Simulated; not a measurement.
**linear Hf chain, moments started antiparallel under tension and compression**

Aim: how do moment and conductance of the linear Hf chain, moments started antiparallel follow its length?

Calculated with an electronic-structure code; DFT PBE, plane waves, PAW; relaxation of a chain's period, in the first sound run; inputs show where later runs differ.

This is a report of a sequence of runs, with most program output left out.

In doubt: warnings of the run leave room for a lower electronic state (step 2), so energies may not be the lowest and differences between runs may mislead.

### 1. The starting structure

The cell holds 2 atoms: 2 Hf. Cell: a = 7.500 Å, b = 7.500 Å, c = 6.650 Å, α = 90.0°, β = 90.0°, γ = 90.0°. Vacuum lies along a and b. The structure's axis is c.

### 2. The relaxed wire

Band widths follow the bond lengths, so the chain is relaxed first. The atoms and the third cell vector are free; the box across stays fixed as vacuum. Moments are seeded so that a magnetic state can form if it lies lower. A Fermi-Dirac smearing is set since the result may be a metal. The pressure printed is a third of the stress's trace over the whole box, vacuum included; only the stress along the axis is relaxed.

File input.yaml:

```yaml
crystal:
  lattice:
    - [7.5, 0.0, 0.0]
    - [0.0, 7.5, 0.0]
    - [0.0, 0.0, 6.65]
  atoms:
    - { symbol: Hf, position: [0.5, 0.5, 0.0], spin: 1.0 }
    - { symbol: Hf, position: [0.5, 0.5, 0.5], spin: -1.0 }
magnetization:
  spin_polarized: true
kpoints:
  mp_grid: { grid: [1, 1, 13] }
scf:
  occupations: { method: fermi_dirac, width: 0.05 }
hamiltonian:
  xc: pbe
relax:
  cell: { fix: [a, b, alpha, beta, gamma] }
  max_steps: 60
```

On the command line:

```
$ dft run input.yaml --threads 4 --pin off --max-ram 8192MiB --backend cpu --events-out ev --progress --plain --runs-dir out
```

Run time: 30 s. Hardware: 4 threads of Arm Neoverse V2, shared host; peak memory 0.74 GiB; 1.9 min of CPU time.

The steps of the relaxation:

```csv
step,energy less that of the first step (eV),largest force component (eV/Å),pressure (GPa),volume (Å³)
1,0.0000,0.0000,-1.60,374.06
2,-0.4804,0.0000,-1.71,355.83
3,-0.9902,0.0000,-1.68,337.59
4,-1.4365,0.0000,-1.29,319.36
5,-1.7120,0.0000,-0.66,301.12
6,-1.7194,0.0000,0.09,289.28
7,-1.7373,0.0000,-0.24,294.64
8*,-1.7355,0.0000,-0.25,294.64
```

Relaxation steps marked * repeat the geometry before them on a plane-wave basis chosen anew for their cell, so energy and pressure can jump there.

Forces are held to the 16 operations that the run works with; a distortion that breaks them can't arise in this run.

```csv
cell as run,before,after,change
c (Å),6.650,5.238,-21.2 %
```

The relaxed structure:

```
Hf
1.0
     7.50000    0.00000    0.00000
     0.00000    7.50000    0.00000
     0.00000    0.00000    5.23797
Hf
2
Direct
  0.50000 0.50000 0.00000
  0.50000 0.50000 0.50000
```

Numbers from this step:

* energy at zero smearing: -31434.3205 eV
* cell length along the wire: 5.238 Å

The cell's length comes to 5.238 Å with no moment. The two atoms stand evenly on a line, so the true period is half of it. That is -21 % against the start, more than a small adjustment.

### 3. The chain at a fixed length, period over the relaxed period 0.88, k-mesh 1×1×18

This step: DFT PBE, plane waves, PAW; channels and complex bands of a perfect chain.

The period is set to 0.88 times the relaxed one: shorter bonds widen the bands.

The cell differs from the one that the last finished run ended in (c 5.238 → 4.609 Å).

input.yaml, the sections that differ from step 2:

```yaml
crystal:
  lattice:
    - [7.5, 0.0, 0.0]
    - [0.0, 7.5, 0.0]
    - [0.0, 0.0, 4.6094177348]
  atoms:
    - { symbol: Hf, position: [0.5, 0.5, 0.0], spin: 1.0 }
    - { symbol: Hf, position: [0.5, 0.5, 0.5], spin: -1.0 }
kpoints:
  mp_grid: { grid: [1, 1, 18] }
output:
  transmission:
    e_range: [-2, 2]
    de: 0.035
    kmesh: [1, 1]
    reduced_basis: true
    leads: [[0, 0]]
  stress: true
# magnetization, scf, hamiltonian: as in step 2
# relax: removed
```

Wall time 38 s (4 threads); peak memory 0.65 GiB.

Numbers from this step:

```yaml
energy_at_zero_smearing: -31433.3846 eV
channels_at_the_energy_nearest_the_fermi_level_spin_up: 5
channels_at_the_energy_nearest_the_fermi_level_spin_down: 5
conductance_of_the_lead_as_this_run_defines_it: 5.256 G₀
band_gap: 0 eV
```

Open channels of the lead against energy, zero at the Fermi level:

```csv
energy (eV),spin up,spin down
-2.000,3,3
-1.895,3,3
-1.790,3,3
-1.685,3,3
-1.615,4,4
-1.510,4,4
-1.405,4,4
-1.300,4,4
-1.195,4,4
-1.090,4,4
-0.985,4,4
-0.915,4,4
-0.810,4,4
-0.705,4,4
-0.600,4,4
-0.495,4,4
-0.390,4,4
-0.285,4,4
-0.215,4,4
-0.110,5,5
-0.005,5,5
0.100,6,6
0.205,6,6
0.310,6,6
0.415,6,6
0.485,6,6
0.590,6,6
0.695,6,6
0.800,6,6
0.905,6,6
1.010,6,6
1.115,6,6
1.185,6,6
1.290,6,6
1.395,4,4
1.500,4,4
1.605,4,4
1.710,4,4
1.815,4,4
1.885,4,4
```

At the computed energy nearest the Fermi level there are 5 spin-up and 5 spin-down channels, and the thermal average gives 5.26 G₀.

### 4. At a set period, period over the relaxed period 0.92, k-mesh 1×1×17

The period is set to 0.92 times the relaxed one: shorter bonds widen the bands.

The cell differs from the one that the last finished run ended in (c 4.609 → 4.819 Å).

Edit input.yaml of step 3 so:

```diff
@@ -4,3 +4,3 @@
     - [0.0, 7.5, 0.0]
-    - [0.0, 0.0, 4.6094177348]
+    - [0.0, 0.0, 4.8189367227]
   atoms:
@@ -11,3 +11,3 @@
 kpoints:
-  mp_grid: { grid: [1, 1, 18] }
+  mp_grid: { grid: [1, 1, 17] }
 scf:
```

It took 39 s on 4 threads; peak memory 0.65 GiB.

At the computed energy nearest the Fermi level there are 5 spin-up and 5 spin-down channels, and the thermal average gives 5.00 G₀.

For the conductance of the lead as this run defines it, step 3 gave 5.26 G₀; this run, with period over the relaxed period 0.92 and k-mesh 1×1×17, gives 5.00 G₀ (-5 %).

### 5. The chain at a fixed length, period over the relaxed period 0.96, k-mesh 1×1×16

The period is set to 0.96 times the relaxed one: shorter bonds widen the bands.

The cell differs from the one that the last finished run ended in (c 4.819 → 5.028 Å).

Edit input.yaml of step 4 so:

```diff
@@ -4,3 +4,3 @@
     - [0.0, 7.5, 0.0]
-    - [0.0, 0.0, 4.8189367227]
+    - [0.0, 0.0, 5.0284557106]
   atoms:
@@ -11,3 +11,3 @@
 kpoints:
-  mp_grid: { grid: [1, 1, 17] }
+  mp_grid: { grid: [1, 1, 16] }
 scf:
```

Run time: 44 s. Hardware: 4 threads; peak memory 0.69 GiB.

At the computed energy nearest the Fermi level there are 5 spin-up and 5 spin-down channels, and the thermal average gives 4.78 G₀.

Between step 3 and this run (period over the relaxed period 0.96 and k-mesh 1×1×16) the value for the conductance of the lead as this run defines it moves from 5.26 G₀ to 4.78 G₀ (-9 %).

### 6. The chain at a fixed length, period over the relaxed period 1, k-mesh 1×1×16

The period is set to 1.0 times the relaxed one, as the point of reference.

Edit input.yaml of step 5 so:

```diff
@@ -4,3 +4,3 @@
     - [0.0, 7.5, 0.0]
-    - [0.0, 0.0, 5.0284557106]
+    - [0.0, 0.0, 5.2379746986]
   atoms:
```

Run time: 42 s. Hardware: 4 threads; peak memory 0.68 GiB.

The open channels of the lead by energy, zero at the Fermi level:

```csv
energy (eV),spin up,spin down
-2.00,1,1
-1.90,1,1
-1.79,1,1
-1.69,1,1
-1.58,1,1
-1.48,1,1
-1.37,1,1
-1.23,3,3
-1.12,3,3
-1.02,3,3
-0.92,4,4
-0.81,4,4
-0.70,4,4
-0.60,4,4
-0.49,4,4
-0.39,4,4
-0.28,4,4
-0.18,4,4
-0.07,4,4
-0.01,4,4
0.07,5,5
0.17,6,6
0.28,6,6
0.38,6,6
0.48,6,6
0.59,6,6
0.69,6,6
0.80,6,6
0.91,6,6
1.01,6,6
1.11,6,6
1.22,4,4
1.36,4,4
1.47,4,4
1.57,3,3
1.68,3,3
1.78,3,3
1.89,3,3
1.99,3,3
```

At the computed energy nearest the Fermi level there are 4 spin-up and 4 spin-down channels, and the thermal average gives 4.29 G₀.

For the conductance of the lead as this run defines it, step 5 gave 4.78 G₀; this run, with period over the relaxed period 1, gives 4.29 G₀ (-10 %).

### 7. The chain at a fixed length, period over the relaxed period 1.04, k-mesh 1×1×15

The period is set to 1.04 times the relaxed one: longer bonds narrow the bands.

The cell differs from the one that the last finished run ended in (c 5.238 → 5.447 Å).

Edit input.yaml of step 6 so:

```diff
@@ -4,3 +4,3 @@
     - [0.0, 7.5, 0.0]
-    - [0.0, 0.0, 5.2379746986]
+    - [0.0, 0.0, 5.4474936865]
   atoms:
@@ -11,3 +11,3 @@
 kpoints:
-  mp_grid: { grid: [1, 1, 16] }
+  mp_grid: { grid: [1, 1, 15] }
 scf:
```

Wall time 40 s (4 threads); peak memory 0.66 GiB.

At the computed energy nearest the Fermi level there are 4 spin-up and 4 spin-down channels, and the thermal average gives 4.10 G₀. The change of length costs 0.088 eV a cell and leaves no moment.

Between step 3 and this run (period over the relaxed period 1.04 and k-mesh 1×1×15) the value for the conductance of the lead as this run defines it moves from 5.26 G₀ to 4.10 G₀ (-22 %).

### 8. The chain at a fixed length, period over the relaxed period 1.08, k-mesh 1×1×15

The period is set to 1.08 times the relaxed one: longer bonds narrow the bands.

The cell differs from the one that the last finished run ended in (c 5.447 → 5.657 Å).

Edit input.yaml of step 7 so:

```diff
@@ -4,3 +4,3 @@
     - [0.0, 7.5, 0.0]
-    - [0.0, 0.0, 5.4474936865]
+    - [0.0, 0.0, 5.6570126745]
   atoms:
```

Run time: 31 s. Hardware: 4 threads; peak memory 0.67 GiB; 1.9 min of CPU time.

At the computed energy nearest the Fermi level there are 4 spin-up and 4 spin-down channels, and the thermal average gives 4.07 G₀. The change of length costs 0.283 eV a cell and leaves no moment.

### 9. At a set period, period over the relaxed period 1.13, k-mesh 1×1×14

The period is set to 1.13 times the relaxed one: longer bonds narrow the bands.

The cell differs from the one that the last finished run ended in (c 5.657 → 5.919 Å).

Edit input.yaml of step 8 so:

```diff
@@ -4,3 +4,3 @@
     - [0.0, 7.5, 0.0]
-    - [0.0, 0.0, 5.6570126745]
+    - [0.0, 0.0, 5.9189114094]
   atoms:
@@ -11,3 +11,3 @@
 kpoints:
-  mp_grid: { grid: [1, 1, 15] }
+  mp_grid: { grid: [1, 1, 14] }
 scf:
```

Run time: 32 s. Hardware: 4 threads; peak memory 0.68 GiB.

At the computed energy nearest the Fermi level there are 4 spin-up and 4 spin-down channels, and the thermal average gives 4.02 G₀. The change of length costs 0.633 eV a cell and leaves no moment.

Between step 3 and this run (period over the relaxed period 1.13 and k-mesh 1×1×14) the value for the conductance of the lead as this run defines it moves from 5.26 G₀ to 4.02 G₀ (-24 %).

### 10. At a set period, period over the relaxed period 1.2, k-mesh 1×1×13

The period is set to 1.2 times the relaxed one: longer bonds narrow the bands.

The cell differs from the one that the last finished run ended in (c 5.919 → 6.286 Å).

Edit input.yaml of step 9 so:

```diff
@@ -4,3 +4,3 @@
     - [0.0, 7.5, 0.0]
-    - [0.0, 0.0, 5.9189114094]
+    - [0.0, 0.0, 6.2855696383]
   atoms:
@@ -11,3 +11,3 @@
 kpoints:
-  mp_grid: { grid: [1, 1, 14] }
+  mp_grid: { grid: [1, 1, 13] }
 scf:
```

Wall time 43 s (4 threads); peak memory 0.71 GiB; 2.7 min of CPU time.

At the computed energy nearest the Fermi level there are 4 spin-up and 4 spin-down channels, and the thermal average gives 4.01 G₀. The change of length costs 1.211 eV a cell and leaves no moment.

For the conductance of the lead as this run defines it, step 3 gave 5.26 G₀; this run, with period over the relaxed period 1.2 and k-mesh 1×1×13, gives 4.01 G₀ (-24 %).

### 11. The chain at a fixed length, period over the relaxed period 1.3, k-mesh 1×1×12

The period is set to 1.3 times the relaxed one: longer bonds narrow the bands.

The cell differs from the one that the last finished run ended in (c 6.286 → 6.809 Å).

Edit input.yaml of step 10 so:

```diff
@@ -4,3 +4,3 @@
     - [0.0, 7.5, 0.0]
-    - [0.0, 0.0, 6.2855696383]
+    - [0.0, 0.0, 6.8093671082]
   atoms:
@@ -11,3 +11,3 @@
 kpoints:
-  mp_grid: { grid: [1, 1, 13] }
+  mp_grid: { grid: [1, 1, 12] }
 scf:
```

Run time: 2 min. Hardware: 4 threads; peak memory 0.89 GiB.

Table of open channels of the lead by energy, zero at the Fermi level:

```csv
energy (eV),spin up,spin down
-2.00,1,1
-1.90,1,1
-1.79,1,1
-1.69,1,1
-1.58,1,1
-1.48,1,1
-1.37,1,1
-1.23,1,1
-1.12,1,1
-1.02,1,1
-0.92,1,1
-0.81,3,1
-0.70,4,1
-0.60,3,1
-0.49,3,1
-0.39,3,1
-0.28,4,1
-0.18,4,1
-0.07,4,1
-0.01,4,1
0.07,4,1
0.17,5,1
0.28,5,1
0.38,4,1
0.48,4,4
0.59,4,3
0.69,3,3
0.80,2,3
0.91,2,3
1.01,2,4
1.11,0,5
1.22,0,5
1.36,0,5
1.47,0,5
1.57,0,5
1.68,0,4
1.78,2,5
1.89,2,2
1.99,2,0
```

At the computed energy nearest the Fermi level there are 4 spin-up and 1 spin-down channels, and the thermal average gives 2.51 G₀. The change of length costs 1.686 eV a cell and leaves an absolute moment of 4.83 μB a cell.

For the conductance of the lead as this run defines it, step 3 gave 5.26 G₀; this run, with period over the relaxed period 1.3 and k-mesh 1×1×12, gives 2.51 G₀ (-52 %).

### 12. The series together

Times are for 4 threads of Arm Neoverse V2, shared host. The runs compared:

```csv
no.,period over the relaxed period,conductance of the lead as this run defines it (G₀),absolute moment (μB),energy at zero smearing less the lowest (eV),time,memory (GiB)
1,0.88,5.256,0,0.9529,38 s,0.65
2,0.92,5.001,0,0.3817,39 s,0.65
3,0.96,4.785,0,0.08118,44 s,0.69
4,1,4.292,0,0,42 s,0.68
5,1.04,4.095,0,0.08819,40 s,0.66
6,1.08,4.066,0,0.2830,31 s,0.67
7,1.13,4.020,0,0.6330,32 s,0.68
8,1.2,4.006,6.33e-4,1.211,43 s,0.71
9,1.3,2.514,4.831,1.686,2 min,0.89
```

### 13. A repeat with changed settings: scf.mixing.preconditioner = "local_kerker"

This step: DFT PBE, plane waves, PAW; channels and complex bands of a perfect chain; changed: scf.mixing.preconditioner = "local_kerker".

The atoms of the run at the relaxed period are kept and the input is varied, to see whether the result depends on it.

input.yaml, the sections that differ from step 11:

```yaml
crystal:
  lattice:
    - [7.5, 0.0, 0.0]
    - [0.0, 7.5, 0.0]
    - [0.0, 0.0, 5.2379746986]
  atoms:
    - { symbol: Hf, position: [0.5, 0.5, 0.0], spin: 1.0 }
    - { symbol: Hf, position: [0.5, 0.5, 0.5], spin: -1.0 }
kpoints:
  mp_grid: { grid: [1, 1, 16] }
scf:
  occupations: { method: fermi_dirac, width: 0.05 }
  mixing: { preconditioner: local_kerker }
# magnetization, hamiltonian, output: as in step 11
```

Run time: 42 s. Hardware: 4 threads; peak memory 0.68 GiB.

Numbers from this step:

- energy at zero smearing: -31434.3374 eV
- channels at the energy nearest the Fermi level, spin down: 4
- conductance of the lead as this run defines it: 4.292 G₀

Open channels of the lead against energy, zero at the Fermi level:

```csv
energy (eV),spin up,spin down
-2.000,1,1
-1.895,1,1
-1.790,1,1
-1.685,1,1
-1.615,1,1
-1.510,1,1
-1.405,1,1
-1.300,3,3
-1.195,3,3
-1.090,3,3
-0.985,4,4
-0.915,4,4
-0.810,4,4
-0.705,4,4
-0.600,4,4
-0.495,4,4
-0.390,4,4
-0.285,4,4
-0.215,4,4
-0.110,4,4
-0.005,4,4
0.100,5,5
0.205,6,6
0.310,6,6
0.415,6,6
0.485,6,6
0.590,6,6
0.695,6,6
0.800,6,6
0.905,6,6
1.010,6,6
1.115,6,6
1.185,4,4
1.290,4,4
1.395,4,4
1.500,4,4
1.605,3,3
1.710,3,3
1.815,3,3
1.885,3,3
```

It took 42 s against 42 s for the run it varies, and the conductance is 4.29 G₀ against 4.29 G₀.

The channels at the energy nearest the Fermi level, spin up, channels at the energy nearest the Fermi level, spin down and conductance of the lead as this run defines it stay within 0.2 % plus 0.001 of the run it varies.

Against step 6 (now other mixing), the conductance of the lead as this run defines it stays at 4.29 G₀ and the free energy stays within 0.05 meV an atom. The starting moments have collapsed: the run ends non-magnetic.

### 14. What came out

| Item | Value |
| --- | --- |
| relaxed cell length | 5.238 Å |
| conductance at period × 0.88 | 5.26 G₀ |
| conductance at period × 1.0 | 4.29 G₀ |
| conductance at period × 1.13 | 4.02 G₀ |
| conductance at period × 1.3 | 2.51 G₀ |
| absolute moment at period × 0.88 | 0 μB |
| absolute moment at period × 1.0 | 0 μB |
| absolute moment at period × 1.3 | 4.83 μB |

What this shows: In these runs no moment survives at the shortest period, and one is present from a factor of 1.3 on: longer bonds narrow the bands, which favours exchange splitting. The conductance goes from 5.26 G₀ at the shortest period to 2.51 G₀ at the longest, while the magnetic state changes too. At the relaxed period it is a straight line with bonds of 2.62 Å, as the straight start enforces by symmetry. Transport is coherent and elastic here: the atoms are frozen, so scattering by vibrations plays no part. Spin-orbit coupling is left out, which matters for the bands of heavy atoms. No search over magnetic orders was made; another may lie lower. Conductances of a perfect chain off the multiples of half a G0 come from band edges within the thermal window; the square box also splits pairs of bands that an isolated chain keeps degenerate, which moves such edges.

[Logs are printed without paths, hosts, clocks, repeated set-up lines and the standing remarks that a program may print on its own settings, such as how far it seeks lower states.]

[Hosts, paths, dates, database ids (printed as entryN), source tags and the programs' standing remarks are cut or masked in the printed files.]
